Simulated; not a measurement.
## Scatterers in a linear Ni chain

Which defect blocks the current most, and in which spin?

Method: DFT PBE, plane waves, PAW; relaxation of a chain's period, in the first sound run; inputs show where later runs differ.

Report form: the programs' logs are mostly left out.

**1. The structure**

The cell holds 1 atom: 1 Ni. Cell: a = 7.500 Å, b = 7.500 Å, c = 2.306 Å, α = 90.0°, β = 90.0°, γ = 90.0°. Vacuum lies along a and b. The structure's axis is c.

**2. Relaxation of atoms and period**

Band widths follow the bond lengths, so the chain is relaxed first. The atoms and the third cell vector are free; the box across stays fixed as vacuum. Moments are seeded so that a magnetic state can form if it lies lower. A Fermi-Dirac smearing is set since the result may be a metal. The pressure printed is a third of the stress's trace over the whole box, vacuum included; only the stress along the axis is relaxed.

File input.yaml:

```yaml
crystal:
  lattice:
    - [7.5, 0.0, 0.0]
    - [0.0, 7.5, 0.0]
    - [0.0, 0.0, 2.3064]
  atoms:
    - { symbol: Ni, position: [0.5, 0.5, 0.0], spin: 1.0 }
magnetization:
  spin_polarized: true
kpoints:
  mp_grid: { grid: [1, 1, 35] }
scf:
  occupations: { method: fermi_dirac, width: 0.05 }
hamiltonian:
  xc: pbe
relax:
  cell: { fix: [a, b, alpha, beta, gamma] }
  max_steps: 60
```

On the command line:

```sh
dft run input.yaml --threads 4 --pin off --max-ram 8192MiB --backend cpu --events-out ev --progress --plain --runs-dir out
```

Wall time 7.6 s (4 threads of Arm Neoverse V1, shared host); peak memory 0.41 GiB; 27 s of CPU time.

Relaxation path:

| step | energy less that of the first step (eV) | largest force component (eV/Å) | pressure (GPa) | volume (Å³) |
| --- | --- | --- | --- | --- |
| 1 | 0.0000 | 0.0000 | -0.78 | 129.73 |
| 2 | -0.0271 | 0.0000 | -0.60 | 127.39 |
| 3 | -0.0480 | 0.0000 | 0.16 | 120.98 |
| 4 | -0.0516 | 0.0000 | -0.07 | 122.62 |
| 5* | -0.0510 | 0.0000 | -0.07 | 122.62 |

Relaxation steps marked * repeat the geometry before them on a plane-wave basis chosen anew for their cell, so energy and pressure can jump there.

| cell as run | before | after | change |
| --- | --- | --- | --- |
| c (Å) | 2.306 | 2.180 | -5.5 % |

The relaxed structure:

```cif
data_structure
_symmetry_space_group_name_H-M 'P 1'
_symmetry_Int_Tables_number 1
_cell_length_a 7.5000
_cell_length_b 7.5000
_cell_length_c 2.1798
_cell_angle_alpha 90.000
_cell_angle_beta 90.000
_cell_angle_gamma 90.000
_cell_volume 122.62
loop_
_atom_site_label
_atom_site_type_symbol
_atom_site_fract_x
_atom_site_fract_y
_atom_site_fract_z
_atom_site_occupancy
Ni1 Ni 0.50000 0.50000 0.00000 1
```

This step gave:

```
energy at zero smearing    : -5836.9478 eV
total moment               : 1.157 μB
absolute moment            : 1.194 μB
cell length along the wire : 2.180 Å
```

Site moment by atom:

| atom | site moment (μB) |
| --- | --- |
| Ni1 | 1.11 |

The cell's length comes to 2.180 Å with an absolute moment of 1.19 μB a cell.

**3. The perfect wire**

This step: DFT PBE, plane waves, PAW; channels and complex bands of a perfect chain.

At the relaxed period the Bloch states of the perfect chain are found at each energy: those that move forward count the open channels, and those that decay describe how a disturbance dies away inside the wire itself. An energy step of 0.035 eV is under the 0.039 eV that the program asks for its thermal average at 300 K.

input.yaml, the sections that differ from step 2:

```yaml
crystal:
  lattice:
    - [7.5, 0.0, 0.0]
    - [0.0, 7.5, 0.0]
    - [0.0, 0.0, 2.1798291847]
  atoms:
    - { symbol: Ni, position: [0.5, 0.5, 0.0], spin: 1.11 }
kpoints:
  mp_grid: { grid: [1, 1, 37] }
output:
  transmission:
    e_range: [-2, 2]
    de: 0.035
    kmesh: [1, 1]
    reduced_basis: true
    leads: [[0, 0]]
# magnetization, scf, hamiltonian: as in step 2
# relax: removed
```

It took 26 s on 4 threads; peak memory 0.47 GiB; 92 s of CPU time.

This step gave:

| Item | Value |
| --- | --- |
| energy at zero smearing | -5836.9489 eV |
| total moment | 1.139 μB |
| absolute moment | 1.182 μB |
| channels at the energy nearest the Fermi level, spin up | 1 |
| channels at the energy nearest the Fermi level, spin down | 5 |
| conductance of the lead as this run defines it | 3.000 G₀ |
| band gap | 0 eV |

Open channels of the lead against energy, zero at the Fermi level:

| energy (eV) | spin up | spin down |
| --- | --- | --- |
| -2.00 | 3 | 1 |
| -1.90 | 3 | 1 |
| -1.79 | 4 | 3 |
| -1.69 | 5 | 3 |
| -1.58 | 5 | 3 |
| -1.48 | 5 | 3 |
| -1.37 | 6 | 3 |
| -1.23 | 5 | 4 |
| -1.12 | 5 | 4 |
| -1.02 | 5 | 4 |
| -0.92 | 5 | 4 |
| -0.81 | 4 | 4 |
| -0.70 | 3 | 5 |
| -0.60 | 1 | 5 |
| -0.49 | 1 | 5 |
| -0.39 | 1 | 6 |
| -0.28 | 1 | 6 |
| -0.18 | 1 | 6 |
| -0.07 | 1 | 5 |
| -0.01 | 1 | 5 |
| 0.07 | 1 | 5 |
| 0.17 | 1 | 4 |
| 0.28 | 1 | 4 |
| 0.38 | 1 | 4 |
| 0.48 | 1 | 3 |
| 0.59 | 1 | 3 |
| 0.69 | 1 | 1 |
| 0.80 | 1 | 1 |
| 0.91 | 1 | 1 |
| 1.01 | 1 | 1 |
| 1.11 | 1 | 1 |
| 1.22 | 1 | 1 |
| 1.36 | 1 | 1 |
| 1.47 | 1 | 1 |
| 1.57 | 1 | 1 |
| 1.68 | 1 | 1 |
| 1.78 | 1 | 1 |
| 1.89 | 1 | 1 |
| 1.99 | 1 | 1 |

Spin up; the slowest values at each energy, most degenerate partners merged, listed up to 1.5 1/Å. The Im kz of the slowest decaying states by energy, zero at the Fermi level:

| energy (eV) | decay 1 (Å⁻¹) | decay 2 (Å⁻¹) | decay 3 (Å⁻¹) | decay 4 (Å⁻¹) |
| --- | --- | --- | --- | --- |
| -2.0000 | 0.255 | 0.561 | 0.822 | 1.32 |
| -1.7550 | 0.654 | 1.30 | 1.31 | 1.46 |
| -1.5100 | 0.357 | 1.28 | 1.28 | 1.44 |
| -1.2650 | 1.25 | 1.26 | 1.41 | - |
| -0.9850 | 0.604 | 1.22 | 1.23 | 1.38 |
| -0.7400 | 0.0942 | 0.422 | 0.796 | 1.19 |
| -0.4950 | 0.197 | 0.307 | 0.684 | 0.928 |
| -0.2500 | 0.283 | 0.421 | 0.842 | 1.03 |
| -0.0050 | 0.334 | 0.507 | 0.958 | 1.11 |
| 0.2400 | 0.367 | 0.576 | 1.05 | 1.08 |
| 0.4850 | 0.386 | 0.635 | 1.04 | 1.12 |
| 0.7650 | 0.394 | 0.693 | 1.01 | 1.10 |
| 1.0100 | 0.391 | 0.737 | 0.971 | 1.09 |
| 1.2550 | 0.379 | 0.777 | 0.935 | 1.07 |
| 1.5000 | 0.358 | 0.813 | 0.898 | 1.06 |
| 1.7450 | 0.327 | 0.845 | 0.860 | 1.04 |

Spin down; the slowest values at each energy, most degenerate partners merged, listed up to 1.5 1/Å. Table of Im kz of the slowest decaying states by energy, zero at the Fermi level:

| energy (eV) | decay 1 (Å⁻¹) | decay 2 (Å⁻¹) | decay 3 (Å⁻¹) | decay 4 (Å⁻¹) |
| --- | --- | --- | --- | --- |
| -2.000 | 0.233 | 0.579 | 1.05 | 1.13 |
| -1.790 | 0.497 | 0.981 | 1.08 | 1.28 |
| -1.615 | 0.415 | 0.914 | 1.02 | 1.27 |
| -1.405 | 0.280 | 0.817 | 0.949 | 1.25 |
| -1.195 | 0.690 | 0.860 | 1.23 | 1.25 |
| -0.985 | 0.507 | 0.750 | 1.21 | 1.23 |
| -0.810 | 0.205 | 0.629 | 1.19 | 1.21 |
| -0.600 | 0.408 | 1.17 | 1.19 | 1.35 |
| -0.390 | 1.15 | 1.16 | 1.32 | - |
| -0.215 | 1.13 | 1.14 | 1.30 | 1.49 |
| -0.005 | 0.461 | 1.11 | 1.12 | 1.28 |
| 0.205 | 0.249 | 0.664 | 1.09 | 1.10 |
| 0.415 | 0.554 | 0.798 | 1.06 | 1.08 |
| 0.590 | 0.226 | 0.694 | 0.885 | 1.04 |
| 0.800 | 0.162 | 0.347 | 0.817 | 0.971 |
| 1.010 | 0.221 | 0.433 | 0.913 | 0.979 |
| 1.185 | 0.249 | 0.490 | 0.953 | 0.979 |
| 1.395 | 0.267 | 0.548 | 0.922 | 1.00 |
| 1.605 | 0.271 | 0.598 | 0.890 | 0.989 |
| 1.815 | 0.264 | 0.642 | 0.856 | 0.977 |

By hand: the program gives 4.1317 × 10^14 S/m² over the cell's cross-section of 56.25 Å² = 5.625 × 10^-19 m², so one cell conducts 2.324 × 10^-4 S. Divided by G0 = 2e²/h = 7.748 × 10^-5 S this is 3.00 G0, a resistance of 4.30 kΩ.

At the computed energy nearest the Fermi level there are 1 spin-up and 5 spin-down channels, and the thermal average gives 3.00 G₀.

**4. Relaxing the junction, 15 atoms**

This step: DFT PBE, plane waves, PAW; relaxation of a junction in a chain, ends held.

System of this step: linear Ni chain, O placed at the side, bridge site. The cell holds 15 atoms: 14 Ni and 1 O. Cell: a = 7.500 Å, b = 7.500 Å, c = 30.518 Å, α = 90.0°, β = 90.0°, γ = 90.0°. Regions: held atoms, 7 atoms (7 Ni); free atoms, 8 atoms (7 Ni and 1 O). Vacuum lies along a and b. The structure's axis is c.

8 atoms at the defect are free to relax, while 7 stay where the perfect chain has them, so that the ends still repeat as a lead.

File input.yaml:

```yaml
crystal:
  lattice:
    - [7.5, 0.0, 0.0]
    - [0.0, 7.5, 0.0]
    - [0.0, 0.0, 30.5176085856]
  atoms:
    - { symbol: Ni, position: [0.5, 0.5, 0.0], spin: 1.11 }
    - { symbol: Ni, position: [0.5, 0.5, 0.071428571], spin: 1.11 }
    - { symbol: Ni, position: [0.5, 0.5, 0.142857143], spin: 1.11 }
    - { symbol: Ni, position: [0.5, 0.5, 0.214285714], spin: 1.11 }
    - { symbol: Ni, position: [0.5, 0.5, 0.285714286], spin: 1.11 }
    - { symbol: Ni, position: [0.5, 0.5, 0.357142857], spin: 1.11 }
    - { symbol: Ni, position: [0.5, 0.5, 0.428571429], spin: 1.11 }
    - { symbol: Ni, position: [0.5, 0.5, 0.5], spin: 1.11 }
    - { symbol: Ni, position: [0.5, 0.5, 0.571428571], spin: 1.11 }
    - { symbol: Ni, position: [0.5, 0.5, 0.642857143], spin: 1.11 }
    - { symbol: Ni, position: [0.5, 0.5, 0.714285714], spin: 1.11 }
    - { symbol: Ni, position: [0.5, 0.5, 0.785714286], spin: 1.11 }
    - { symbol: Ni, position: [0.5, 0.5, 0.857142857], spin: 1.11 }
    - { symbol: Ni, position: [0.5, 0.5, 0.928571429], spin: 1.11 }
    - { symbol: O, position: [0.5, 0.691683942, 0.53778802], spin: 0.3 }
magnetization:
  spin_polarized: true
kpoints:
  mp_grid: { grid: [1, 1, 2] }
scf:
  occupations: { method: fermi_dirac, width: 0.05 }
hamiltonian:
  xc: pbe
relax:
  constraints: [{ sites: [0, 1, 2, 3, 11, 12, 13] }]
  f_tol: 0.03
  max_steps: 40
```

Elapsed: 13 min, on 4 threads; peak memory 5.3 GiB.

Relaxation path:

| step | energy less that of the first step (eV) | largest force component (eV/Å) |
| --- | --- | --- |
| 1 | 0.0000 | 2.2174 |
| 2 | -0.1497 | 1.6293 |
| 3 | -0.3986 | 0.7665 |
| 4 | -0.6842 | 0.5931 |
| 5 | -0.9874 | 1.0335 |
| 6 | -1.2219 | 0.4280 |
| 7 | -1.2960 | 0.3405 |
| 8 | -1.3778 | 0.3622 |
| 9 | -1.4991 | 0.8376 |
| 10 | -1.5751 | 0.6807 |
| 11 | -1.6397 | 0.3134 |
| 12 | -1.6536 | 0.0673 |
| 13 | -1.6549 | 0.0400 |
| 14 | -1.6558 | 0.0078 |

Forces are held to the 2 operations that the run works with; a distortion that breaks them can't arise in this run.

The atoms that moved most (Å):

| atom | dx | dy | dz | length |
| --- | --- | --- | --- | --- |
| O15 | 0.000 | -1.452 | -0.173 | 1.462 |
| Ni7 | 0.000 | 0.888 | -0.499 | 1.018 |
| Ni5 | 0.000 | 0.822 | -0.067 | 0.825 |
| Ni8 | 0.000 | -0.217 | -0.740 | 0.771 |
| Ni10 | 0.000 | 0.575 | 0.347 | 0.671 |
| Ni11 | 0.000 | -0.670 | 0.007 | 0.670 |
| Ni9 | 0.000 | -0.356 | 0.497 | 0.611 |
| Ni6 | 0.000 | -0.191 | -0.256 | 0.319 |

Numbers from this step:

- energy at zero smearing: -82286.0186 eV
- total moment: 15.81 μB
- absolute moment: 16.85 μB

Site moment by atom:

| atom | site moment (μB) |
| --- | --- |
| Ni1 | 1.10 |
| Ni2 | 1.10 |
| Ni3 | 1.12 |
| Ni4 | 1.08 |
| Ni5 | 1.04 |
| Ni6 | 1.03 |
| Ni7 | 1.01 |
| Ni8 | 1.02 |
| Ni9 | 1.01 |
| Ni10 | 1.01 |
| Ni11 | 1.03 |
| Ni12 | 1.10 |
| Ni13 | 1.10 |
| Ni14 | 1.11 |
| O15 | 0.36 |

The largest force component on a free atom ends at 0.008 eV/Å, under the limit of 0.03. O ends nearest to Ni at 1.73 Å and Ni at 1.73 Å; its sphere holds +0.36 μB. 6 atoms of the wire itself, hydrogen apart, moved by over 0.45 Å, up to 1.02 Å.

**5. The open system, 15 atoms**

This step: DFT PBE, plane waves, PAW; transmission of a junction in a chain.

The cell is now read as a scatterer between two semi-infinite leads, named by two sites one period apart. The scattering states in its self-consistent potential are matched to the leads' states at each energy. One point across is taken, as for a wire in vacuum.

File input.yaml:

```yaml
crystal:
  lattice:
    - [7.5, 0.0, 0.0]
    - [0.0, 7.5, 0.0]
    - [0.0, 0.0, 30.5176085856]
  atoms:
    - { symbol: Ni, position: [0.5, 0.5, 0.0], spin: 1.11 }
    - { symbol: Ni, position: [0.5, 0.5, 0.071428571], spin: 1.11 }
    - { symbol: Ni, position: [0.5, 0.5, 0.142857143], spin: 1.11 }
    - { symbol: Ni, position: [0.5, 0.5, 0.214285714], spin: 1.11 }
    - { symbol: Ni, position: [0.5, 0.609648737, 0.2835174318], spin: 1.04 }
    - { symbol: Ni, position: [0.5, 0.474587359, 0.3487454062], spin: 1.03 }
    - { symbol: Ni, position: [0.5, 0.6183799245, 0.4122249934], spin: 1.01 }
    - { symbol: Ni, position: [0.5, 0.4710063209, 0.4757509877], spin: 1.02 }
    - { symbol: Ni, position: [0.5, 0.4525014157, 0.5877089561], spin: 1.01 }
    - { symbol: Ni, position: [0.5, 0.5766240966, 0.6542305576], spin: 1.01 }
    - { symbol: Ni, position: [0.5, 0.410610517, 0.7145158526], spin: 1.03 }
    - { symbol: Ni, position: [0.5, 0.5, 0.785714286], spin: 1.11 }
    - { symbol: Ni, position: [0.5, 0.5, 0.857142857], spin: 1.11 }
    - { symbol: Ni, position: [0.5, 0.5, 0.928571429], spin: 1.11 }
    - { symbol: O, position: [0.5, 0.4980595193, 0.5321261606], spin: 0.36 }
magnetization:
  spin_polarized: true
kpoints:
  mp_grid: { grid: [1, 1, 4] }
scf:
  occupations: { method: fermi_dirac, width: 0.05 }
hamiltonian:
  xc: pbe
output:
  transmission:
    e_range: [-2, 2]
    de: 0.035
    kmesh: [1, 1]
    reduced_basis: true
    leads: [[13, 0]]
  dos: { projected: true, e_range: [-4, 3] }
  write_potential: true
  write_density: true
  volumetric_format: npy
  elf: true
```

Elapsed: 7 min, on 4 threads; peak memory 5.5 GiB; 26 min of CPU time.

This step gave:

```yaml
energy_at_zero_smearing: -82286.0278 eV
total_moment: 15.89 μB
absolute_moment: 16.89 μB
transmission_at_the_energy_nearest_the_fermi_level_spin_up: 0.4029
transmission_at_the_energy_nearest_the_fermi_level_spin_down: 1.556
step_of_the_lead_s_hamiltonian: 29.6 meV
conductance_of_the_junction: 1.053 G₀
```

Transmission against energy, zero at the Fermi level:

| energy (eV) | spin up | spin down |
| --- | --- | --- |
| -2.000 | 1.58 | 0.180 |
| -1.790 | 1.76 | 0.736 |
| -1.755 | 1.86 | 0.680 |
| -1.615 | 1.60 | 0.342 |
| -1.510 | 2.16 | 0.138 |
| -1.405 | 1.29 | 0.350 |
| -1.335 | 1.82 | 0.506 |
| -1.195 | 0.795 | 0.766 |
| -1.090 | 1.57 | 1.66 |
| -0.985 | 1.25 | 1.94 |
| -0.915 | 1.28 | 2.38 |
| -0.810 | 0.770 | 1.90 |
| -0.600 | 0.993 | 0.518 |
| -0.390 | 0.622 | 1.91 |
| -0.215 | 0.499 | 2.80 |
| -0.005 | 0.403 | 1.56 |
| 0.205 | 0.349 | 1.92 |
| 0.415 | 0.318 | 1.03 |
| 0.590 | 0.299 | 0.981 |
| 0.800 | 0.283 | 0.634 |
| 1.010 | 0.270 | 0.551 |
| 1.185 | 0.258 | 0.459 |
| 1.395 | 0.238 | 0.393 |
| 1.605 | 0.201 | 0.363 |
| 1.815 | 0.139 | 0.328 |

The open channels of the lead by energy, zero at the Fermi level:

| energy (eV) | spin up | spin down |
| --- | --- | --- |
| -2.000 | 3 | 1 |
| -1.895 | 3 | 1 |
| -1.790 | 5 | 3 |
| -1.685 | 5 | 3 |
| -1.615 | 5 | 3 |
| -1.510 | 5 | 3 |
| -1.405 | 4 | 3 |
| -1.300 | 6 | 3 |
| -1.195 | 5 | 4 |
| -1.090 | 5 | 4 |
| -0.985 | 5 | 4 |
| -0.915 | 5 | 4 |
| -0.810 | 4 | 4 |
| -0.705 | 3 | 5 |
| -0.600 | 1 | 5 |
| -0.495 | 1 | 5 |
| -0.390 | 1 | 6 |
| -0.285 | 1 | 6 |
| -0.215 | 1 | 6 |
| -0.110 | 1 | 5 |
| -0.005 | 1 | 5 |
| 0.100 | 1 | 5 |
| 0.205 | 1 | 4 |
| 0.310 | 1 | 4 |
| 0.415 | 1 | 4 |
| 0.485 | 1 | 3 |
| 0.590 | 1 | 3 |
| 0.695 | 1 | 1 |
| 0.800 | 1 | 1 |
| 0.905 | 1 | 1 |
| 1.010 | 1 | 1 |
| 1.115 | 1 | 1 |
| 1.185 | 1 | 1 |
| 1.290 | 1 | 1 |
| 1.395 | 1 | 1 |
| 1.500 | 1 | 1 |
| 1.605 | 1 | 1 |
| 1.710 | 1 | 1 |
| 1.815 | 1 | 1 |
| 1.885 | 1 | 1 |

Projected DOS an atom over height of the atomic layer and energy from the Fermi level. Layers: Ni Ni Ni Ni Ni Ni Ni Ni O Ni Ni Ni Ni Ni Ni (hydrogen named only where alone); broadened by a Gaussian of 0.15 eV, since few k-points sample the long cell.

Ten even steps from '0' (0.01 states/eV) to '9' (6.21 states/eV), each cell a mean:
```
000000000000000
000000000000000
000000011100000
111100111110111
232222210122232
333433320233433
544554450544545
555554471845555
655555572655565
676788860688767
776999970899877
777877860687777
667544530254676
454333320232345
121222320232212
211223310143211
122223210122222
222122212122122
111112113111111
000110001000100
100000000000000
001000002000010
```
Columns: height of the atomic layer (Å) from 0 to 28.3 (not evenly spaced); rows upwards: energy from the Fermi level (eV) from -3.98 to 1.47.

Spin density in the cb plane at fractional x = 0.500, with atoms of Ni and O within 0.2 Å of it.

Values in e/Å³, 11 rows by 16 columns, each cell a mean:
```
0.0 0.0 0.0 0.0 0.0 0.0 0.0 0.0 0.0 0.0 0.0 0.0 0.0 0.0 0.0 0.0
0.0 0.0 0.0 0.0 0.0 0.0 0.0 0.0 0.0 0.0 0.0 0.0 0.0 0.0 0.0 0.0
0.0 0.0 0.0 0.0 0.0 0.0 0.0 0.0 0.0 0.0 0.0 0.0 0.0 0.0 0.0 0.0
0.0 0.7 0.0 0.0 0.0 0.8 0.0 0.0 0.0 0.0 0.0 0.0 0.1 0.0 0.0 0.0
0.0 1.4 0.0 0.1 0.0 1.1 0.0 0.1 0.1 0.1 0.0 0.0 1.4 0.3 0.0 0.0
0.0 0.0 0.0 1.6 0.0 0.0 0.1 1.7 0.1 0.2 1.3 0.2 0.1 0.0 0.3 0.0
0.0 0.0 0.0 0.3 0.0 0.0 0.1 0.4 0.0 0.0 0.7 0.2 0.0 0.0 1.6 0.1
0.0 0.0 0.0 0.0 0.0 0.0 0.0 0.0 0.0 0.0 0.0 0.0 0.0 0.0 0.1 0.0
0.0 0.0 0.0 0.0 0.0 0.0 0.0 0.0 0.0 0.0 0.0 0.0 0.0 0.0 0.0 0.0
0.0 0.0 0.0 0.0 0.0 0.0 0.0 0.0 0.0 0.0 0.0 0.0 0.0 0.0 0.0 0.0
0.0 0.0 0.0 0.0 0.0 0.0 0.0 0.0 0.0 0.0 0.0 0.0 0.0 0.0 0.0 0.0
```
Columns run along c (16.0 Å, from fractional 0.24 to 0.77 of the cell), rows up along b (7.5 Å). Atoms in or near the plane, at fractional coordinates: Ni at (0.28, 0.61), Ni at (0.35, 0.47), Ni at (0.41, 0.62), Ni at (0.48, 0.47), Ni at (0.59, 0.45), Ni at (0.65, 0.58), Ni at (0.71, 0.41), O at (0.53, 0.50).

Valence density in the cb plane at fractional x = 0.500, with atoms of Ni and O within 0.2 Å of it. It is the smooth field of the valence electrons, not physical close to the nuclei.

Values in e/Å³, 11 rows by 16 columns, each cell a mean:
```
 0  0  0  0  0  0  0  0  0  0  0  0  0  0  0  0
 0  0  0  0  0  0  0  0  0  0  0  0  0  0  0  0
 0  0  0  0  0  0  0  0  0  0  0  0  0  0  0  0
 0 11  1  0  1 14  1  0  0  0  0  0  3  1  0  0
 1 20  1  2  1 17  1  2  1  1  1  1 22  5  0  0
 1  1  1 24  1  1  2 23  3  4 17  4  3  1  6  1
 0  0  0  6  0  0  1  6  1  1 10  2  0  1 24  2
 0  0  0  0  0  0  0  0  0  0  0  0  0  0  2  0
 0  0  0  0  0  0  0  0  0  0  0  0  0  0  0  0
 0  0  0  0  0  0  0  0  0  0  0  0  0  0  0  0
 0  0  0  0  0  0  0  0  0  0  0  0  0  0  0  0
```
Columns run along c (16.0 Å, from fractional 0.24 to 0.77 of the cell), rows up along b (7.5 Å). Atoms in or near the plane, at fractional coordinates: Ni at (0.28, 0.61), Ni at (0.35, 0.47), Ni at (0.41, 0.62), Ni at (0.48, 0.47), Ni at (0.59, 0.45), Ni at (0.65, 0.58), Ni at (0.71, 0.41), O at (0.53, 0.50).

Electrostatic potential energy in the cb plane at fractional x = 0.500, with atoms of Ni and O within 0.2 Å of it. With pseudopotentials it is smooth inside the atoms' cores, unlike the true potential.

Ten even steps from '0' (-65 eV) to '9' (3 eV), each cell a mean:
```
99999999999999999999999999999999999999999999
99999999999999999999999999999999999999999999
99999999999999999999999999999999999999999999
99999999999999999999999999999999999999999999
99998999999999889999999999999999999999999999
99865789999997457899999999999999988889999999
98510279999983003899999999999999864468999999
88300168888872002798899999999999830027999999
78510278645784114875468745887678720017999998
58865786100488668840026411562126852148766787
58999996100389999830016522650004887788410377
89999997312699999851137877861015899998200178
99999999767899999986679999986458999998410379
99999999999999999999999999998889999999755789
99999999999999999999999999999999999999988999
99999999999999999999999999999999999999999999
99999999999999999999999999999999999999999999
99999999999999999999999999999999999999999999
99999999999999999999999999999999999999999999
99999999999999999999999999999999999999999999
```
Columns run along c (16.0 Å, from fractional 0.24 to 0.77 of the cell; values clipped at the 3rd and 97th percentile), rows up along b (7.5 Å). Atoms in or near the plane, at fractional coordinates: Ni at (0.28, 0.61), Ni at (0.35, 0.47), Ni at (0.41, 0.62), Ni at (0.48, 0.47), Ni at (0.59, 0.45), Ni at (0.65, 0.58), Ni at (0.71, 0.41), O at (0.53, 0.50).

By hand: the program gives 1.4501 × 10^14 S/m² over the cell's cross-section of 56.25 Å² = 5.625 × 10^-19 m², so one cell conducts 8.157 × 10^-5 S. Divided by G0 = 2e²/h = 7.748 × 10^-5 S this is 1.05 G0, a resistance of 12.3 kΩ.

The conductance is 1.05 G₀, with 1 spin-up and 5 spin-down channels open in the lead. The lead's Hamiltonian steps by 29.6 meV, which the program calls too much for a lead. The largest term of the program's error estimate is 8 %.

(Continued in part 2 of 3.)

[Logs are printed without paths, hosts, clocks, repeated set-up lines and the standing remarks that a program may print on its own settings, such as how far it seeks lower states.]

[Hosts, paths, dates, database ids (printed as entryN), source tags and the programs' standing remarks are cut or masked in the printed files.]
